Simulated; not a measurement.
## Forces and charges in random alloy of the monoclinic HfO2 with Si on Hf sites line, x = 0.125 (96 atoms)

Aim: energy, forces, charges and density of states of random alloy of the monoclinic HfO2 with Si on Hf sites line, x = 0.125 (96 atoms) at a fixed geometry.

Method: Kohn-Sham DFT, PBE, PAW (set soft_2), plane waves.

### 1. Starting point

The cell holds 96 atoms: 28 Hf, 64 O and 4 Si. Cell: a = 10.190 Å, b = 10.289 Å, c = 10.547 Å, α = 90.0°, β = 99.6°, γ = 90.0°. It derives from HfO2 (monoclinic HfO2 with Si on Hf sites) and SiO2, repeated 2×2×2. Monoclinic HfO2 with Si on Hf sites: 96 atoms, 4 of 32 Hf sites given to Si at random, cell and internal coordinates interpolated linearly between the end members (Vegard's rule); not relaxed, displaced by a Gaussian of 0.02 Å. Lattice constants are starting values near those of PBE.

What the set-up can't give: The host structure and its lattice constant were typed by rule, without a check against the phase diagram. Sampling is at Γ alone, for a cell whose shortest periodic width is 10 Å. Spin–orbit coupling is left out, which matters for the levels of the heavy elements.

### 2. Plane-wave single point

The electrons are solved once, with the atoms held.

File input.yaml:

```yaml
crystal:
  lattice:
    - [10.19005, 0.0, 0.0]
    - [0.0, 10.28918, 0.0]
    - [-1.75889, 0.0, 10.3992]
  atoms:
    - { symbol: Hf, position: [0.14076, 0.01866, 0.10298] }
    - { symbol: Hf, position: [0.35938, 0.27153, 0.14157] }
    - { symbol: Hf, position: [0.36578, 0.47867, 0.39661] }
    - { symbol: Hf, position: [0.13658, 0.23299, 0.35004] }
    - { symbol: O, position: [0.03674, 0.16525, 0.17568] }
    - { symbol: O, position: [0.46055, 0.41566, 0.07481] }
    - { symbol: O, position: [0.46272, 0.33513, 0.32438] }
    - { symbol: O, position: [0.03941, 0.08575, 0.42447] }
    - { symbol: O, position: [0.22623, 0.37767, 0.23976] }
    - { symbol: O, position: [0.27384, 0.12848, 0.01102] }
    - { symbol: O, position: [0.27391, 0.12023, 0.25868] }
    - { symbol: O, position: [0.22284, 0.3697, 0.48998] }
    - { symbol: Hf, position: [0.13611, 0.02031, 0.60719] }
    - { symbol: Hf, position: [0.36341, 0.26948, 0.64429] }
    - { symbol: Hf, position: [0.3608, 0.48344, 0.8961] }
    - { symbol: Hf, position: [0.1372, 0.23052, 0.85804] }
    - { symbol: O, position: [0.03734, 0.1672, 0.67408] }
    - { symbol: O, position: [0.46219, 0.41378, 0.57583] }
    - { symbol: O, position: [0.46287, 0.33514, 0.82811] }
    - { symbol: O, position: [0.03912, 0.08456, 0.9252] }
    - { symbol: O, position: [0.22319, 0.38144, 0.74099] }
    - { symbol: O, position: [0.27489, 0.12995, 0.50985] }
    - { symbol: O, position: [0.27845, 0.12395, 0.7642] }
    - { symbol: O, position: [0.22159, 0.36819, 0.98903] }
    - { symbol: Hf, position: [0.13817, 0.52155, 0.10461] }
    - { symbol: Hf, position: [0.35856, 0.76925, 0.14759] }
    - { symbol: Si, position: [0.36263, 0.98163, 0.39557] }
    - { symbol: Hf, position: [0.13749, 0.73051, 0.35479] }
    - { symbol: O, position: [0.03717, 0.66623, 0.17221] }
    - { symbol: O, position: [0.46412, 0.91624, 0.07867] }
    - { symbol: O, position: [0.46523, 0.83436, 0.32578] }
    - { symbol: O, position: [0.03577, 0.58482, 0.42365] }
    - { symbol: O, position: [0.22362, 0.87908, 0.23881] }
    - { symbol: O, position: [0.27728, 0.62813, 0.01236] }
    - { symbol: O, position: [0.27593, 0.62215, 0.25789] }
    - { symbol: O, position: [0.22452, 0.87244, 0.48817] }
    - { symbol: Hf, position: [0.13677, 0.51991, 0.60136] }
    - { symbol: Hf, position: [0.36258, 0.77149, 0.64435] }
    - { symbol: Si, position: [0.36293, 0.9776, 0.89593] }
    - { symbol: Hf, position: [0.13471, 0.73233, 0.85479] }
    - { symbol: O, position: [0.03737, 0.66449, 0.67595] }
    - { symbol: O, position: [0.46727, 0.91239, 0.57888] }
    - { symbol: O, position: [0.4658, 0.83466, 0.82419] }
    - { symbol: O, position: [0.03849, 0.58365, 0.92234] }
    - { symbol: O, position: [0.22235, 0.88007, 0.74152] }
    - { symbol: O, position: [0.2739, 0.63001, 0.5078] }
    - { symbol: O, position: [0.27701, 0.62109, 0.75964] }
    - { symbol: O, position: [0.22455, 0.87269, 0.99144] }
    - { symbol: Hf, position: [0.63882, 0.02012, 0.10415] }
    - { symbol: Hf, position: [0.86369, 0.2703, 0.14731] }
    - { symbol: Hf, position: [0.86199, 0.47542, 0.398] }
    - { symbol: Hf, position: [0.64201, 0.23101, 0.35381] }
    - { symbol: O, position: [0.53674, 0.16577, 0.17353] }
    - { symbol: O, position: [0.96047, 0.41499, 0.07458] }
    - { symbol: O, position: [0.96365, 0.33342, 0.32745] }
    - { symbol: O, position: [0.53673, 0.08592, 0.42391] }
    - { symbol: O, position: [0.72858, 0.37531, 0.23876] }
    - { symbol: O, position: [0.77719, 0.13391, 0.00952] }
    - { symbol: O, position: [0.77603, 0.12056, 0.26256] }
    - { symbol: O, position: [0.72383, 0.37232, 0.48938] }
    - { symbol: Hf, position: [0.63542, 0.02046, 0.60497] }
    - { symbol: Si, position: [0.86458, 0.26964, 0.64481] }
    - { symbol: Hf, position: [0.86345, 0.48062, 0.89654] }
    - { symbol: Si, position: [0.63773, 0.23241, 0.85471] }
    - { symbol: O, position: [0.54096, 0.16816, 0.67477] }
    - { symbol: O, position: [0.95995, 0.41717, 0.57731] }
    - { symbol: O, position: [0.96446, 0.33603, 0.82573] }
    - { symbol: O, position: [0.53927, 0.08291, 0.92726] }
    - { symbol: O, position: [0.72134, 0.37558, 0.73683] }
    - { symbol: O, position: [0.7744, 0.12682, 0.51376] }
    - { symbol: O, position: [0.77523, 0.11839, 0.76214] }
    - { symbol: O, position: [0.72364, 0.3686, 0.99168] }
    - { symbol: Hf, position: [0.63944, 0.519, 0.10671] }
    - { symbol: Hf, position: [0.86267, 0.77299, 0.14697] }
    - { symbol: Hf, position: [0.8649, 0.98036, 0.39365] }
    - { symbol: Hf, position: [0.64249, 0.72909, 0.35362] }
    - { symbol: O, position: [0.53571, 0.6656, 0.17397] }
    - { symbol: O, position: [0.96399, 0.91728, 0.07995] }
    [... 12 atom lines left out ...]
    - { symbol: O, position: [0.96489, 0.837, 0.82796] }
    - { symbol: O, position: [0.53845, 0.58229, 0.92183] }
    - { symbol: O, position: [0.72159, 0.8814, 0.73951] }
    - { symbol: O, position: [0.7781, 0.62748, 0.50916] }
    - { symbol: O, position: [0.77571, 0.62279, 0.76012] }
    - { symbol: O, position: [0.72497, 0.87103, 0.99034] }
kpoints:
  mp_grid: { grid: [1, 1, 1] }
hamiltonian:
  xc: pbe
scf:
  occupations: { method: fixed }
output:
  forces: true
  stress: true
  populations: true
  dos:
    method: { smearing: { sigma: 0.08 } }
    de: 0.1
    projected: { site_lists: { Hf: [Hf], O: [O], Si: [Si] } }
  eigenvalues: true
  write_density: true
  write_potential: true
  volumetric_format: npy
```

Launch:

```console
$ dft run input.yaml --threads 4 --pin off --max-ram 8192MiB --backend cpu --events-out ev --progress --plain --runs-dir out
```

Numbers of over 12 decimals in the logs are rounded to 6 here.

What it wrote:

```text
Engine: dft, x86_64-unknown-linux-gnu
Pseudopotentials: kind: paw
Pseudopotential: Hf, paw, valence charge 26, recommended cutoff 420 eV (normal), Hf.paw
Pseudopotential: O, paw, valence charge 6, recommended cutoff 420 eV (normal), O.paw
Pseudopotential: Si, paw, valence charge 4, recommended cutoff 420 eV (normal), Si.paw
[... 5 lines on functional and potentials left out ...]
Crystal: 96 atoms, lattice volume = 1090.328 Å³
Basis set: ecut = 420 eV, 21335 PW (Γ), exchange–correlation on 144×144×144 points (8 copies of the dense FFT grid, shifted against one another)
Bands: 677, of which v1, the nominal top of the filled ones, is band 564 counted from 1 (563 counted from 0)
Symmetry: 1 space group operations
Space group: P1 (ITA 1), of the structure as read, at distance tolerance 1.0e-4 Å
k-points: 1
[... 7 lines on functional and potentials left out ...]
Initial density: superposition of atomic densities (neutral atoms: chi_scale 0, normalization atom), corrected by the library's trained network
Initial wavefunctions: pseudopotential atomic-orbital guess
Functional: x = pbe(κ = 0.804, μ = 0.219515), c = pbe(β = 0.066725)
SCF iter   1: F=—  HF=-479203.296173 eV  |F-HF|=—  |Δ(HF+E_count)|=         —  Δρ=4.50e-3  dr2=3.66e-1  ethr=1.77e-3  ⟨swp⟩=5.0  Hψ=1873  notcnv=0  defer=111
preconditioner: auto → Resta (q_TF=auto, 2.744 Å⁻¹)  ε∞=5.3  [insulator: Δε(μ)=2.192 eV  Ē_g=17.684 eV  n_scr=386 (ndim 8)  ℏωp=36.8 eV  f_vac=0.069  ε∞_Penn≈5.3]
SCF iter   2: F=—  HF=-479203.243556 eV  |F-HF|=—  |Δ(HF+E_count)|=   5.26e-2  Δρ=2.38e-3  dr2=8.28e-2  ethr=3.24e-5  ⟨swp⟩=2.0  Hψ=1172  notcnv=0  defer=111
SCF iter   3: F=—  HF=-479203.232805 eV  |F-HF|=—  |Δ(HF+E_count)|=   1.08e-2  Δρ=1.06e-3  dr2=1.71e-2  ethr=7.34e-6  ⟨swp⟩=3.0  Hψ=991  notcnv=0  defer=111
SCF iter   4: F=—  HF=-479203.229926 eV  |F-HF|=—  |Δ(HF+E_count)|=   2.88e-3  Δρ=3.34e-4  dr2=1.39e-3  ethr=1.51e-6  ⟨swp⟩=2.0  Hψ=1021  notcnv=0  defer=111
SCF iter   5: F=—  HF=-479203.229928 eV  |F-HF|=—  |Δ(HF+E_count)|=   2.64e-6  Δρ=2.46e-4  dr2=5.75e-4  ethr=1.23e-7  ⟨swp⟩=2.0  Hψ=1022  notcnv=0  defer=110
SCF iter   6: F=—  HF=-479203.229785 eV  |F-HF|=—  |Δ(HF+E_count)|=   1.44e-4  Δρ=5.74e-5  dr2=3.14e-5  ethr=5.09e-8  ⟨swp⟩=2.0  Hψ=1122  notcnv=0  defer=109
SCF iter   7: F=—  HF=-479203.232363 eV  |F-HF|=—  |Δ(HF+E_count)|=   2.58e-3  Δρ=3.10e-5  dr2=9.46e-6  ethr=2.79e-9  ⟨swp⟩=2.0  Hψ=1241  notcnv=0  defer=109
SCF iter   8: F=—  HF=-479203.232365 eV  |F-HF|=—  |Δ(HF+E_count)|=   1.75e-6  Δρ=1.51e-5  dr2=2.36e-6  ethr=8.38e-10  ⟨swp⟩=2.0  Hψ=1020  notcnv=0  defer=109
SCF iter   9: F=—  HF=-479203.232365 eV  |F-HF|=—  |Δ(HF+E_count)|=   3.56e-7  Δρ=5.08e-6  dr2=3.07e-7  ethr=2.09e-10  ⟨swp⟩=2.0  Hψ=1019  notcnv=0  defer=109
SCF iter  10: F=—  HF=-479203.232365 eV  |F-HF|=—  |Δ(HF+E_count)|=   1.10e-7  Δρ=3.43e-6  dr2=1.16e-7  ethr=8.87e-12  ⟨swp⟩=16.0  Hψ=6297  notcnv=0
SCF iter  11: F=-479203.232365 eV  HF=-479203.232365 eV  |F-HF|=6.23e-9  |Δ(HF+E_count)|=   3.26e-9  Δρ=9.48e-7  dr2=1.18e-8  ethr=8.87e-12  ⟨swp⟩=8.0  Hψ=4917  notcnv=0
SCF 1 converged in 11 iterations: F = -479203.232365 eV  dr2 = 1.18e-8
  greatest PAW one-centre occupation: 0.999 electrons in one spin orbital (limit 2), on the Hf atom at site 3 (counted from 0), in its partial waves of l = 0
SCF converged after 11 iterations
Free energy (F): -479203.232365 eV
Harris-Foulkes:  -479203.232365 eV  (|F-HF|=6.23e-9)
Internal energy: -479203.232365 eV  (E = F + TS)
E sigma→0 (E₀):  -479203.232365 eV
Fermi energy:    13.392146 eV
--- Per-component energies (eV) ---
  E_band       = -354.523096
  E_kinetic    = 23217.901135
  E_local      = -188566.250578  (includes V_loc(G=0)·N_el)
  E_nonlocal   = -31640.155775
  E_hartree    = 86371.760140
  E_xc         = -13353.706469
  E_vxc        = -13682.134016  (∫ρ·V_xc dr)
  E_paw        = -206143.909751  (= ΣΔE_a)
  E_vpaw       = 37572.430288  (= ΣTr[D̂ρ^β])
  E_aug_tail   = 0.158329  (compensation charges beyond the density's cutoff)
  E_ewald      = -149089.029396
  E_smearing   = -0.000000  (= −TS)
  E_closure    = -0.000000  (closes the sum)
  Σ components = -479203.232365   (vs F -479203.232365, Δ=0.00e0)
--- Forces (eV/Å), atoms counted from 1 ---
  atom   1  Hf     0.00515564     0.37079226     0.63033300
  atom   2  Hf     0.85537568    -0.62252729     0.59698335
  atom   3  Hf    -1.05052987    -0.12910183    -0.53303745
  atom   4  Hf     0.75006952    -0.80304055     1.17483902
  atom   5  O     -0.21839003    -0.03105281    -0.69085897
  atom   6  O      0.76095829     0.50425794     0.40959045
  atom   7  O      0.81092404    -0.31390901     0.19924123
  atom   8  O     -0.94421894    -0.51747195    -0.24955470
  atom   9  O     -0.56249970     0.36589931    -0.34244457
  atom  10  O      1.14044571    -0.82328375    -0.74195251
  atom  11  O      1.03247313    -1.64999771     1.62602225
  atom  12  O     -0.04724645     0.37667781    -0.07435489
  atom  13  Hf     0.76688278     0.45174542    -0.58166911
  atom  14  Hf    -0.35125743    -0.21577146     0.79020753
[...]
atom  95  O      0.14965466    -0.05133724     0.13882216
  atom  96  O      0.04745318     0.00043218    -0.09876583
  max |Σ_I F_I| component: 7.30e-5 eV/Å
--- Stress (GPa, compression-positive) ---
        3.217687      -0.024929       0.945499
       -0.024929       3.178040       0.078578
        0.945499       0.078578       4.344726
  P = ⅓ Tr σ = 3.5802 GPa (35.802 kbar)
--- Band table (eV) ---
  k-point 0: bands = ["-47.1438", "-47.1232", "-47.1130", "-47.0706", [... 661 levels ...], "21.5660", "21.6290", "21.6653", "21.7396", "21.7886", "21.7938", "21.8206", "21.8697", "21.8883", "21.9494", "22.0021", "22.0545"]
--- Löwdin populations: 96 sites ---
  site symbol       q [e]
     0     Hf     24.5803
     1     Hf     24.5868
     2     Hf     24.5965
[...]
95      O      6.6794
  spilling = 0.002860 (of n_electrons = 1128.000000)
```

It took 21 s on 4 threads of Intel Xeon 6975P-C (Granite Rapids), shared host; peak memory 2.2 GiB.

The column dr2 measures how far the density is from self-consistency, as an energy; F and HF (Harris–Foulkes) agree once it is small.

Read from the output:

```yaml
free_energy: -479203.2324 eV
free_energy_per_atom: -4991.7003 eV/atom
scf_cycles: 11
pressure: 3.58 GPa
r_m_s_force_component: 0.8011 eV/Å
longest_force: 3.613 eV/Å
fermi_energy: 13.39 eV
spacing_of_highest_filled_and_lowest_empty_level: 2.067 eV
spilling_of_the_projection: 0.00286
```

Length of the force by element:

```csv
element,coordination,atoms,mean length of the force (eV/Å),spread,least,most
Hf,all,28,1.00,0.339,0.457,1.85
O,all,64,1.19,0.879,0.110,3.61
Si,all,4,1.81,0.0651,1.70,1.86
```

Löwdin charges by element (they lack the spilled electrons, 0.034 e an atom on average):

```
element  coordination  atoms  mean charge (e)  spread   least    most
     Hf           all     28             1.42  0.0098    1.40    1.44
      O           all     64           -0.657  0.0208  -0.691  -0.620
     Si           all      4             1.39  0.0046    1.38    1.39
```

States in the cell by windows of 1 eV, zero at the Fermi level; the larger projections on atomic orbitals stand beside the total:

```
from (eV)  to (eV)  total   O p  Hf d  Hf f
      -10       -9   32.5   0.1   0.0  32.3
       -9       -8    0.0   0.0   0.0   0.0
       -8       -7    3.5   1.7   0.3   0.0
       -7       -6    4.5   2.3   0.3   0.0
       -6       -5   20.1  13.7   4.0   0.1
       -5       -4   70.4  49.9  15.3   0.2
       -4       -3   64.3  48.9  10.5   0.3
       -3       -2   74.7  62.2   8.2   0.4
       -2       -1   90.3  79.8   6.9   0.4
       -1        0   55.4  52.0   1.9   0.2
        0        1    0.8   0.8   0.0   0.0
        1        2    0.3   0.1   0.1   0.0
        2        3    6.0   2.2   0.8   0.0
        3        4    1.7   0.6   0.2   0.0
        4        5   21.8   2.6  17.6   0.0
```

The curve was stored every 0.10 eV, coarse against its broadening of 0.08 eV, so these counts are rough.

With fixed occupations the program's Fermi level is the highest filled level; weight inside the gap is the broadening of levels at its edges.

Between -26 and -10 eV lie 487 more states.

The stored curve holds about 904 of the 1128 electrons; the rest, give or take the few that broadening carries across the Fermi level, lie in deeper levels below its range.

The levels nearest the highest filled one (over half full), pooled over k-points and spins:

```
level less the highest filled one (eV)  occupation
                                -0.465           2
                                -0.441           2
                                -0.368           2
                                -0.260           2
                                -0.250           2
                                     0           2
                                  2.07           0
                                  2.71           0
                                  2.78           0
                                  3.07           0
                                  4.21           0
                                  4.37           0
```

[end of part 1 of 2]

[Logs are printed without paths, hosts, clocks, repeated set-up lines and the standing remarks that a program may print on its own settings, such as how far it seeks lower states.]

[Hosts, paths, dates, database ids (printed as entryN), source tags and the programs' standing remarks are cut or masked in the printed files.]
